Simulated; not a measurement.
# BeGa2 (built on the sites of a database entry of SrGa2), mode at q = (0, 0, -0.5) of 183.2i cm⁻¹, pattern of space group no. 63: energy from the parent against largest atomic shift, fitted and tested on a withheld row

System: BeGa2 (built on the sites of a database entry of SrGa2), mode at q = (0, 0, -0.5) of 183.2i cm⁻¹, pattern of space group no. 63, 2 Be and 4 Ga in the cell. Cell as run: a = 4.409, b = 4.409, c = 5.112 Å, angles 90.0, 90.0, 60.0°, 6 atoms. From the study “What BeGa2 (built on the sites of a database entry of SrGa2) distorts into”.

Method: DFT LDA, scalar-relativistic, plane waves, norm-conserving pseudopotentials. Settings shared by all rows: cutoff 1197.3 eV, Methfessel-Paxton occupations, smearing width 0.2 eV. Each path keeps the symmetry of its pattern, so a lower phase may lie along a pattern not tried. The q mesh stands for a supercell only 5.1 Å across, so branches between the solved wavevectors are rough. A phonon run warned that its eigensolver left some bands unconverged in a pass. The starting cell was built on a prototype and not taken from a measurement, so the phase need not exist.

Computed values, one withheld:

```csv
largest atomic shift (Å),energy from the parent (meV/atom)
0,0.00
0.04,-0.24
0.08,-0.95
0.14,-2.89
0.22,-6.72
0.32,-12.14
0.45,?
0.6,-10.07
```

Q: Fit the rows given and predict the energy from the parent at largest atomic shift = 0.45 Å.

**Law.** Measured from the parent, where it is zero, the energy is expanded in even powers of the amplitude, as for a mode whose two signs are alike. In symbols, E = c2 u² + c4 u⁴ + c6 u⁶, with energy from the parent in meV/atom.

**Fit.** Least squares on 6 rows gives c2 = -156.066, c4 = 369.693 and c6 = -38.5416.

```csv
largest atomic shift (Å),computed,fit,computed − fit
0.04,-0.24,-0.249,0.009
0.08,-0.95,-0.984,0.034
0.14,-2.89,-2.917,0.027
0.22,-6.72,-6.692,-0.028
0.32,-12.14,-12.146,0.006
0.6,-10.07,-10.070,0.000
```

The quadratic term is negative, so the parent is unstable along this mode; the fit's minimum lies at u = 0.467 Å, 16.9 meV/atom down.

**Prediction.** At largest atomic shift = 0.45 Å the law predicts -16.764 meV/atom. The computed value is -16.48 meV/atom, 0.284 above the prediction (1.7 % of it). The row lies between fitted rows, so this is an interpolation. The miss is 13 times the rms residual of the fit, 0.022.

So the prediction fails: the law follows the fitted rows but not this one.

Wall times in the study that this comes from, which may hold more runs than are used here (BeGa2, cutoff 1197.3 eV), all on 8 threads of Arm Neoverse V2, shared host:

| run | level | atoms | k-mesh | q-mesh | runs | wall time |
| --- | --- | --- | --- | --- | --- | --- |
| SCF | LDA | 3 | 6×6×6 | – | 1 | 0.46 s |
| cell relaxation | LDA | 3 | 6×6×6 | – | 1 | 9.1 s |
| cell relaxation | LDA | 3 | 12×12×16 | – | 2 | 11 to 23 s each |
| SCF | LDA, spin-orbit | 3 | 12×12×16 | – | 1 | 5.7 s |
| SCF | LDA | 3 | 12×12×16 | – | 1 | 2.6 s |
| DFPT phonons | LDA | 3 | 12×12×16 | – | 1 | 1.8 min |
| DFPT phonons | LDA | 3 | 12×12×16 | 2×2×2 | 1 | 5.4 min |
| SCF | LDA | 6 | 9×9×8 | – | 8 | 5 to 11 s each |

[Logs are printed without paths, hosts, clocks, repeated set-up lines and the standing remarks that a program may print on its own settings, such as how far it seeks lower states.]

[Hosts, paths, dates, database ids (printed as entryN), source tags and the programs' standing remarks are cut or masked in the printed files.]
